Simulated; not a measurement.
# Cr2CS2 MXene bilayer (AA) in a perpendicular field, part 2 of 3

Wanted: the out-of-plane response of the Cr2CS2 MXene bilayer (AA). A positive field points along +c.

Plane-wave DFT, PBE+U-D4, built-in PAW (the session's first sound run).

So far. Step 2 (Relaxing the slab): The lattice constant a goes from 2.836 to 3.131 Å.

In doubt: Bader basins on short bonds can need a finer grid (step 3), which would bear on Bader charges.

## 3. Single point, field 0

A sawtooth potential applies the field, turning back in the middle of the vacuum. With the dipole correction the typed value is the field outside the slab. The induced dipole is small, so the SCF threshold is tight.

The cell differs from the one that the last finished run ended in (c 58.843 → 31.369 Å).

File input.yaml:

```yaml
crystal:
  lattice:
    - [3.1305930512, 0.0, 0.0]
    - [-1.5652965256, 2.7111731112, 0.0]
    - [0.0, 0.0, 31.3688120493]
  atoms:
    - { symbol: S, position: [0.3333333333, 0.6666666667, 0.2869091755], spin: 0.22 }
    - { symbol: Cr, position: [0.6666666667, 0.3333333333, 0.334164042], spin: -2.19 }
    - { symbol: C, position: [0.0, 0.0, 0.369380766], spin: 0.4 }
    - { symbol: Cr, position: [0.3333333333, 0.6666666667, 0.404539641], spin: -2.19 }
    - { symbol: S, position: [0.6666666667, 0.3333333333, 0.4516896131], spin: 0.22 }
    - { symbol: S, position: [0.3333333333, 0.6666666667, 0.5483104009], spin: -0.22 }
    - { symbol: Cr, position: [0.6666666667, 0.3333333333, 0.5954603689], spin: 2.19 }
    - { symbol: C, position: [0.0, 0.0, 0.6306192577], spin: -0.4 }
    - { symbol: Cr, position: [0.3333333333, 0.6666666667, 0.6658359542], spin: 2.19 }
    - { symbol: S, position: [0.6666666667, 0.3333333333, 0.7130908245], spin: -0.22 }
magnetization:
  spin_polarized: true
kpoints:
  mp_grid: { grid: [18, 18, 1] }
  band_path:
    path: [[0, 0, 0], [0.5, 0, 0], [0.33333333, 0.33333333, 0], [0, 0, 0]]
    npoints: 16
hamiltonian:
  xc: pbe
  dispersion: d4
  hubbard: { sites: [{ species: Cr, l: d, u_eff: 2.0 }] }
scf:
  occupations: { method: fermi_dirac, width: 0.02585 }
  convergence: { dr2_threshold: 1.0e-10 }
efield:
  axis: 3
  dipole_correction: true
  ramp_position: 0.97
  ramp_width: 0.06
  amplitude: 0
output:
  dos: { projected: true, e_range: [-6, 5] }
  bader: true
  write_potential: true
  write_density: true
  volumetric_format: npy
  elf: true
```

The run is started by

```
$ dft run input.yaml --threads 4 --pin off --max-ram 6144MiB --backend cpu --events-out ev --progress --plain --runs-dir out
```

Numbers of over 12 decimals in the logs are rounded to 6 here.

Output:

```text
[...]
Crystal: 10 atoms, lattice volume = 266.245 Å³
Basis set: ecut = 420 eV, 5169 PW (Γ)
Bands: 60, of which v1, the nominal top of the filled ones, is band 44 counted from 1 (43 counted from 0)
Symmetry: 6 space group operations
k-points: 37 of 324 (time reversal used)
[...]
Starting moments: Σ|m| = 10.44 μB on 10 of 10 sites
[...]
SCF iter   1: F=—  HF=-17634.345634 eV  |F-HF|=—  |Δ(HF+E_count)|=         —  Δρ=9.64e-2 (↑9.64e-2 ↓9.64e-2)  dr2=9.99e1  dr2_m=3.44e0  M=-0.000 μB ∫|m|=6.864 μB  β_m=0.30  ethr=3.10e-3  p=0.000 e·Å  D=7.69e-13 V/Å  ΔV_dip=-0.00 eV  dr2_dipole=2.01e-8  V_vac-E_F(+/−)=5.21/5.21 eV  ⟨swp⟩=8.1  Hψ=20961  notcnv=0  defer=50
efield: sawtooth ramp at fractional position 0.9700 (set: `efield.ramp_position`, or a place that a band, a saddle search or an elastic batch's reference lends), width 0.0600; the density the first Hamiltonian is built on has a dipole p = 0.000 e·Å; the dipole correction subtracts the counter field D = 7.69e-13 V/Å, which shifts the + side's vacuum level by -0.00 eV against the − side's; the planar-averaged density in the ramp window peaks in size at 2.8e-6 e/Å³
[...]
SCF iter   2: F=—  HF=-17619.471443 eV  |F-HF|=—  |Δ(HF+E_count)|=    1.49e1  Δρ=2.22e-2 (↑2.22e-2 ↓2.22e-2)  dr2=8.90e0  dr2_m=4.41e-1  M=0.000 μB ∫|m|=10.335 μB  β_m=1.00  ethr=3.10e-3  p=-0.000 e·Å  D=-1.18e-8 V/Å  ΔV_dip=0.00 eV  dr2_dipole=6.28e-10  V_vac-E_F(+/−)=7.28/7.28 eV  ⟨swp⟩=4.6  Hψ=12238  notcnv=0  defer=390  κ⁻¹=1.0e0(r=1)
[...]
SCF iter  11: F=—  HF=-17619.578413 eV  |F-HF|=—  |Δ(HF+E_count)|=   3.84e-2  Δρ=3.35e-3 (↑3.35e-3 ↓2.79e-3)  dr2=5.47e-1  dr2_m=5.65e-3  M=0.104 μB ∫|m|=12.193 μB  β_m=1.20  ethr=3.87e-5  p=0.010 e·Å  D=6.64e-3 V/Å  ΔV_dip=-0.21 eV  dr2_dipole=1.74e-1  V_vac-E_F(+/−)=5.94/6.15 eV  ⟨swp⟩=3.8  Hψ=7165  notcnv=0  defer=639  κ⁻¹=1.0e0(r=1)
density mixer auto → broyden: no gap read (density of states about μ 0.93 of a free-electron gas's, 22 screened modes)
SCF iter  12: F=—  HF=-17619.595370 eV  |F-HF|=—  |Δ(HF+E_count)|=   1.70e-2  Δρ=4.39e-3 (↑4.03e-3 ↓4.39e-3)  dr2=2.53e0  dr2_m=1.62e-2  M=-0.280 μB ∫|m|=12.167 μB  β_m=0.42  ethr=3.87e-5  p=-0.021 e·Å  D=-1.43e-2 V/Å  ΔV_dip=0.45 eV  dr2_dipole=1.41e0  V_vac-E_F(+/−)=6.14/5.70 eV  ⟨swp⟩=3.6  Hψ=7219  notcnv=0  defer=654  κ⁻¹=3.8e-2(r=2)
[...]
SCF iter  39: F=-17619.578828 eV  HF=-17619.578828 eV  |F-HF|=1.31e-10  |Δ(HF+E_count)|=  3.64e-11  Δρ=9.39e-8 (↑7.01e-8 ↓9.39e-8)  dr2=4.02e-11  dr2_m=1.22e-11  M=0.000 μB ∫|m|=12.334 μB  ethr=1.00e-12  p=0.000 e·Å  D=1.22e-7 V/Å  ΔV_dip=-0.00 eV  dr2_dipole=1.03e-11  V_vac-E_F(+/−)=5.92/5.92 eV  ⟨swp⟩=1.3  Hψ=8899  notcnv=0
SCF 1 converged in 39 iterations: F = -17619.578828 eV  dr2 = 4.02e-11
[...]
this state was not tested for a lower state beside it, because the mixer in use, unlike msr1, does not test its closes by its own steps (another_mixer; see scf.mixing.algorithm and scf.lower_state_search)
NSCF: frozen V_eff on 49 k-points
efield: sawtooth ramp at fractional position 0.9700 (kept from the solve that this one continues, or follows in the run), width 0.0600; the density the first Hamiltonian is built on has a dipole p = 0.000 e·Å; the dipole correction subtracts the counter field D = 1.22e-7 V/Å, which shifts the + side's vacuum level by -0.00 eV against the − side's; the planar-averaged density in the ramp window peaks in size at 2.5e-6 e/Å³
SCF converged after 39 iterations
Magnetization: 0.0000 μB (44.0000 up, 44.0000 down)
Absolute magnetization: 12.3329 μB (∫|ρ↑−ρ↓|, with the PAW one-centre terms)
[...]
Per-site moments (μB) at R_I (Å): [(0.217959, 0.964242), (-2.197351, 0.873804), (0.396908, 0.873414), (-2.195836, 0.873414), (0.211836, 0.963382), (-0.211836, 0.963382), (2.195837, 0.873414), (-0.396908, 0.873414), (2.197351, 0.873804), (-0.217959, 0.964242)]
Free energy (F): -17619.578828 eV
[...]
Internal energy: -17619.575345 eV  (E = F + TS)
E sigma→0 (E₀):  -17619.577086 eV
Entropy (-TS):   -0.003483 eV (-0.348 meV/atom)
Fermi energy:    2.750355 eV
Dipole field:    D = -0.000004 V/Å  (p = -0.000005 e·Å, saw-weighted, corrected)
Work function:   Φ+ = 5.9166 eV   Φ− = 5.9165 eV
Levels:          The Fermi level and band energies are counted from a zero that moves with the ramp; work functions are not
[...]
--- Band table (eV; the first three rows and the last of 74) ---
  k-point 0 ↑: bands = [... 40 lower, 2.2701, 3.5219, 3.5219, 3.9789, 3.9789, 4.0820, 4.0820, 4.3228, ... 12 higher]
  k-point 1 ↑: bands = [... 40 lower, 2.3753, 3.0900, 3.2654, 3.8385, 3.9858, 4.2131, 4.3284, 4.4195, ... 12 higher]
  k-point 2 ↑: bands = [... 40 lower, 2.2826, 2.4017, 2.8719, 3.5177, 3.9970, 4.1902, 4.5932, 4.6689, ... 12 higher]
  k-point 36 ↓: bands = [... 40 lower, 1.5907, 1.5964, 1.8255, 2.5450, 2.5559, 3.2310, 4.7647, 5.2096, ... 12 higher]
Occupation matrices written to <dir>
--- Bader charges: 10 sites ---
  site symbol  charge [e]  shift [e]    m [muB]
     0      S     -0.5934     0.0012     0.2406
     1     Cr      1.2874     0.0021    -2.5007
     2      C     -1.3875     0.0019     0.3570
     3     Cr      1.2849     0.0021    -2.4998
     4      S     -0.5915     0.0012     0.2328
     5      S     -0.5915     0.0012    -0.2328
     6     Cr      1.2850     0.0021     2.4998
     7      C     -1.3875     0.0019    -0.3570
     8     Cr      1.2874     0.0021     2.5007
     9      S     -0.5934     0.0012    -0.2406
  estimated error of the sums over rays = 6.1e-4 e
```

Run time: 70 s. Hardware: 4 threads of Intel Xeon 6975P-C (Granite Rapids), shared host; peak memory 1.9 GiB.

In the SCF lines HF is the Harris–Foulkes energy and dr2 the Hartree energy of the density residual, in eV; the loop may stop once dr2 is under the threshold and the program's other checks hold. Hψ counts applications of the Hamiltonian.

This step gave:

```yaml
energy_at_zero_smearing: -17619.5771 eV
work_function_upper_face: 5.917 eV
dipole_along_the_normal: -5.33e-6 e·Å
```

Running mean over a fixed 2.8 Å (it still follows the layers) of the planar mean; the ramp of the sawtooth is left out. The electron's electrostatic potential energy less the Fermi level by z:

z (Å), electron's electrostatic potential energy less the Fermi level (eV) and a bar from the least value:
```
        4       5.92 ##############################
        5       5.91 ##############################
        6       5.88 ##############################
        7       5.05 ############################
        8       0.51 ###################
        9      -4.32 ##########
       10      -8.31 ##
       11      -8.93 #
       12      -9.21 #
       13      -8.50 ##
       14      -5.34 ########
       15      -0.76 #################
       16       0.06 ###################
       17      -3.29 ############
       18      -8.01 ###
       19      -8.73 #
       20      -9.48 
       21      -8.59 ##
       22      -6.35 ######
       23      -1.13 ################
       24       3.64 ##########################
       25       5.80 ##############################
       26       5.91 ##############################
       27       5.92 ##############################
       28       5.92 ##############################
```

The density of states has structure finer than the step of the table below, so its rows give means over 0.2 eV, whole bins alone (the curve runs from -6 to 1.99 eV). Peaks (eV: height): total -4.70: 16.8, -4.57: 17.7, -3.77: 18.4, -2.97: 16.5, -2.17: 19.9, -0.87: 17.1, -0.79: 21.8; up = down -4.70: 8.39, -4.57: 8.86, -3.77: 9.18, -2.97: 8.24, -2.17: 9.97, -0.87: 8.57, -0.79: 10.9.

The density of states by energy, zero at the Fermi level; means over each step; values in states/eV a cell:

| energy (eV) | total | up = down |
| --- | --- | --- |
| -5.8 | 2.36 | 1.18 |
| -5.6 | 2.74 | 1.37 |
| -5.4 | 4.20 | 2.10 |
| -5.2 | 4.60 | 2.30 |
| -5.0 | 8.75 | 4.38 |
| -4.8 | 7.56 | 3.78 |
| -4.6 | 10.7 | 5.33 |
| -4.4 | 8.80 | 4.40 |
| -4.2 | 5.15 | 2.58 |
| -4.0 | 3.19 | 1.60 |
| -3.8 | 10.0 | 5.01 |
| -3.6 | 8.89 | 4.44 |
| -3.4 | 5.58 | 2.79 |
| -3.2 | 7.28 | 3.64 |
| -3.0 | 10.6 | 5.28 |
| -2.8 | 6.92 | 3.46 |
| -2.6 | 9.64 | 4.82 |
| -2.4 | 9.18 | 4.59 |
| -2.2 | 12.2 | 6.12 |
| -2.0 | 10.1 | 5.03 |
| -1.8 | 8.10 | 4.05 |
| -1.6 | 7.42 | 3.71 |
| -1.4 | 7.86 | 3.93 |
| -1.2 | 9.64 | 4.82 |
| -1.0 | 10.2 | 5.11 |
| -0.8 | 10.7 | 5.36 |
| -0.6 | 3.42 | 1.71 |
| -0.4 | 5.02 | 2.51 |
| -0.2 | 4.08 | 2.04 |
| 0.0 | 2.29 | 1.14 |
| 0.2 | 2.01 | 1.00 |
| 0.4 | 2.77 | 1.38 |
| 0.6 | 4.07 | 2.04 |
| 0.8 | 6.09 | 3.04 |
| 1.0 | 4.08 | 2.04 |
| 1.2 | 3.22 | 1.61 |
| 1.4 | 2.73 | 1.36 |
| 1.6 | 3.96 | 1.98 |
| 1.8 | 5.87 | 2.94 |

Projected DOS per atom over height of the atomic layer and energy from the Fermi level. Layers: S Cr C Cr S S Cr C Cr S from below.

Ten even steps from '_' (0.11 states/eV) to '@' (1.63 states/eV), each cell a mean:
```
::==__==::::==__==::
__::__::____::__::__
..::__::....::__::..
..--::--....--::--..
__..__..____..__..__
__..__..____..__..__
..==..==....==..==..
::##__##::::##__##::
==@@..@@====@@..@@==
**--..--++++--..--**
%%--..--####--..--%%
%%++::**%%%%**::++%%
++**..********..**++
==++**++----++**++==
--==--==----==--==--
==##++**====**++##==
..::..::....::..::..
++==**--====--**==++
++--++--++++--++--++
--::::::++++::::::--
....::........::....
____..________..____
```
Columns: height of the atomic layer (Å) from 9 to 22.4 (not evenly spaced); rows upwards: energy from the Fermi level (eV) from -5.96 to 1.96.

Projected DOS per atom, spin up over height of the atomic layer and energy from the Fermi level. Layers: S Cr C Cr S S Cr C Cr S from below.

Ten even steps from '_' (0.02 states/eV) to '@' (1.46 states/eV), each cell a mean:
```
__::__::__::::..::::
__::__::____________
__..__..__..........
__..__..__::------::
__________....__....
____________..__..__
__________..==..==..
..______....##__##..
::____..::::@@..@@::
--......--::::__--::
++..::..++::::__::--
==..::::======__====
--..::..----++__++--
::--**--::..--__::::
::..--..::..--__--..
::__..__::--**==##--
..______..__::..::__
==..++..--..--::--..
--..--..----::------
::__..__::--::..::::
__________..........
____________......__
```
Columns: height of the atomic layer (Å) from 9 to 22.4 (not evenly spaced); rows upwards: energy from the Fermi level (eV) from -5.96 to 1.96.

Projected DOS per atom, spin down over height of the atomic layer and energy from the Fermi level. Layers: S Cr C Cr S S Cr C Cr S from below.

Ten even steps from '_' (0.02 states/eV) to '@' (1.46 states/eV), each cell a mean:
```
::::..::::__::__::__
____________::__::__
..........__..__..__
::------::__..__..__
....__....__________
__..__..____________
..==..==..__________
..##__##....______..
::@@..@@::::..____::
::--__::::--......--
--::__::::++..::..++
====__======::::..==
--++__++----..::..--
::::__--..::--**--::
..--__--..::..--..::
--##==**--::__..__::
__::..::__..______..
..--::--..--..++..==
------::----..--..--
::::..::--::__..__::
..........__________
__......____________
```
Columns: height of the atomic layer (Å) from 9 to 22.4 (not evenly spaced); rows upwards: energy from the Fermi level (eV) from -5.96 to 1.96.

Deep bands are left out, so band numbers here count from the lowest band kept and differ from the log's. Electronic bands along the path, in eV, zero at the Fermi level; # counts the bands kept:

| point | up #20 | up #21 | up #22 | up #23 | down #20 | down #21 | down #22 | down #23 |
| --- | --- | --- | --- | --- | --- | --- | --- | --- |
| Γ | 0.77 | 0.77 | 1.23 | 1.23 | 0.77 | 0.77 | 1.23 | 1.23 |
| halfway | -0.85 | -0.67 | 0.36 | 0.74 | -0.85 | -0.67 | 0.36 | 0.74 |
| M | -0.82 | -0.78 | -0.77 | -0.53 | -0.82 | -0.78 | -0.77 | -0.53 |
| halfway | -0.95 | -0.89 | -0.48 | -0.47 | -0.95 | -0.89 | -0.48 | -0.47 |
| K | -1.15 | -0.92 | -0.21 | -0.19 | -1.15 | -0.92 | -0.21 | -0.19 |
| halfway | -1.18 | -0.78 | 0.13 | 0.60 | -1.18 | -0.78 | 0.13 | 0.60 |
| Γ | 0.77 | 0.77 | 1.23 | 1.23 | 0.77 | 0.77 | 1.23 | 1.23 |

Spin density in the ca plane at fractional y = 0.333, with atoms of Cr and S within 0.2 Å of it.

Values in e/Å³, 5 rows by 16 columns, each cell a mean:
```
 0.0  0.0  0.0  0.0  0.0  0.0  0.0  0.6  0.1  0.0  0.0 -0.1  0.0  0.0  0.0  0.0
-0.2  0.0  0.1  0.0  0.0  0.0  0.2  2.2  0.4  0.0  0.0  0.0  0.0  0.0  0.0  0.0
-0.1  0.0  0.0  0.0  0.0  0.0  0.1  0.7  0.1  0.0  0.0 -0.1  0.0  0.0  0.0  0.0
 0.0 -0.1  0.0  0.0  0.0  0.0  0.0  0.0  0.0  0.1  0.1  0.0  0.0  0.0  0.0  0.0
 0.0 -0.1  0.0  0.0  0.0  0.0  0.0  0.0  0.0  0.1  0.1  0.0  0.0  0.0  0.0  0.0
```
Columns run along c (16.0 Å, from fractional 0.36 to 0.87 of the cell), rows up along a (3.1 Å). Atoms in or near the plane, at fractional coordinates: S at (0.45, 0.67), Cr at (0.60, 0.67), S at (0.71, 0.67).

Valence density in the ca plane at fractional y = 0.333, with atoms of Cr and S within 0.2 Å of it. It is the smooth field of the valence electrons, not physical close to the nuclei.

Values in units of 1e0 e/Å³, 5 rows by 16 columns, each cell a mean:
```
0.0 0.0 0.0 0.0 0.0 0.0 0.1 0.2 1.9 1.9 0.2 0.4 0.9 0.5 0.1 0.2
0.0 0.0 0.0 0.0 0.0 0.0 0.0 0.2 7.5 7.2 0.2 0.4 0.7 0.7 0.1 0.1
0.0 0.0 0.0 0.0 0.0 0.0 0.1 0.3 2.1 2.0 0.2 0.4 0.9 0.5 0.1 0.2
0.0 0.0 0.0 0.0 0.0 0.0 0.1 0.5 0.3 0.4 0.5 0.4 0.3 0.1 0.1 0.4
0.0 0.0 0.0 0.0 0.0 0.0 0.1 0.5 0.3 0.4 0.5 0.4 0.3 0.1 0.1 0.4
```
Columns run along c (16.0 Å, from fractional 0.06 to 0.57 of the cell), rows up along a (3.1 Å). Atoms in or near the plane, at fractional coordinates: Cr at (0.33, 0.67), S at (0.45, 0.67).

ELF in the ca plane at fractional y = 0.333, with atoms of Cr and S within 0.2 Å of it. It is the smooth field of the valence electrons, not physical close to the nuclei.

Ten even steps from '0' (0.00) to '9' (0.92), each cell a mean:
```
00000000000000000134552233234212688897201355
00000000000000000001212688411114874699600012
00000000000000000000113899611125850299710011
00000000000000000012222587312114785699500122
00000000000000001245653232244212588887202456
00000000000000013577876312575211245542014788
00000000000000014688886323676321122110016888
00000000000000012577876212465211256652004788
```
Columns run along c (16.0 Å, from fractional 0.06 to 0.57 of the cell), rows up along a (3.1 Å). Atoms in or near the plane, at fractional coordinates: Cr at (0.33, 0.67), S at (0.45, 0.67).

The work function of the upper face is 5.92 eV.

## 4. Single point, field 0.1 V/Å

input.yaml: that of step 3 with these lines changed.

```diff
@@ -35,6 +35,4 @@
   ramp_width: 0.06
-  amplitude: 0
+  amplitude: 0.1
 output:
-  dos: { projected: true, e_range: [-6, 5] }
-  bader: true
   write_potential: true
@@ -42,2 +40 @@
   volumetric_format: npy
-  elf: true
```

Output:

```text
[...]
Crystal: 10 atoms, lattice volume = 266.245 Å³
Basis set: ecut = 420 eV, 5169 PW (Γ)
Bands: 60, of which v1, the nominal top of the filled ones, is band 44 counted from 1 (43 counted from 0)
Symmetry: 6 space group operations
k-points: 37 of 324 (time reversal used)
[...]
Starting moments: Σ|m| = 10.44 μB on 10 of 10 sites
[...]
k-point 1 ↑: bands = [... 40 lower, 2.3688, 3.0844, 3.2600, 3.8446, 3.9918, 4.2089, 4.3242, 4.4244, ... 12 higher]
  k-point 2 ↑: bands = [... 40 lower, 2.2777, 2.3943, 2.8665, 3.5239, 4.0030, 4.1860, 4.5989, 4.6648, ... 12 higher]
  k-point 36 ↓: bands = [... 40 lower, 1.5832, 1.5923, 1.8194, 2.5414, 2.5470, 3.2253, 4.7594, 5.2128, ... 12 higher]
Occupation matrices written to <dir>
[key lines of the parts left out:]
SCF converged after 43 iterations
Magnetization: -0.0082 μB (43.9959 up, 44.0041 down)
Free energy (F): -17619.582418 eV
Fermi energy:    2.750272 eV
Dipole field:    D = 0.048793 V/Å  (p = 0.071792 e·Å, saw-weighted, corrected)
```

Run time: 61 s. Hardware: 4 threads; peak memory 1.9 GiB.

The dipole is 0.0718 e·Å.

## 5. Single point, field -0.1 V/Å

input.yaml: that of step 4 with these lines changed.

```diff
@@ -35,3 +35,3 @@
   ramp_width: 0.06
-  amplitude: 0.1
+  amplitude: -0.1
 output:
```

Output:

```text
[...]
Crystal: 10 atoms, lattice volume = 266.245 Å³
Basis set: ecut = 420 eV, 5169 PW (Γ)
Bands: 60, of which v1, the nominal top of the filled ones, is band 44 counted from 1 (43 counted from 0)
Symmetry: 6 space group operations
k-points: 37 of 324 (time reversal used)
[...]
Starting moments: Σ|m| = 10.44 μB on 10 of 10 sites
[...]
k-point 1 ↑: bands = [... 40 lower, 2.3813, 3.0951, 3.2704, 3.8319, 3.9793, 4.2167, 4.3320, 4.4141, ... 12 higher]
  k-point 2 ↑: bands = [... 40 lower, 2.2871, 2.4087, 2.8768, 3.5110, 3.9906, 4.1938, 4.5871, 4.6725, ... 12 higher]
  k-point 36 ↓: bands = [... 40 lower, 1.5978, 1.5999, 1.8312, 2.5482, 2.5643, 3.2363, 4.7694, 5.2059, ... 12 higher]
Occupation matrices written to <dir>
[key lines of the parts left out:]
SCF converged after 46 iterations
Magnetization: 0.0082 μB (44.0041 up, 43.9959 down)
Free energy (F): -17619.582418 eV
Fermi energy:    2.750271 eV
Dipole field:    D = -0.048801 V/Å  (p = -0.071804 e·Å, saw-weighted, corrected)
```

The job ended after 66 s (4 threads; peak memory 1.9 GiB).

The dipole is -0.0718 e·Å.

[end of part 2 of 3]

[Logs are printed without paths, hosts, clocks, repeated set-up lines and the standing remarks that a program may print on its own settings, such as how far it seeks lower states.]

[Hosts, paths, dates, database ids (printed as entryN), source tags and the programs' standing remarks are cut or masked in the printed files.]

[Maps of the electrostatic potential energy from the program leave out the sawtooth potential of an applied field or a dipole correction, so their vacuum need not be flat; planar profiles and work functions include it.]
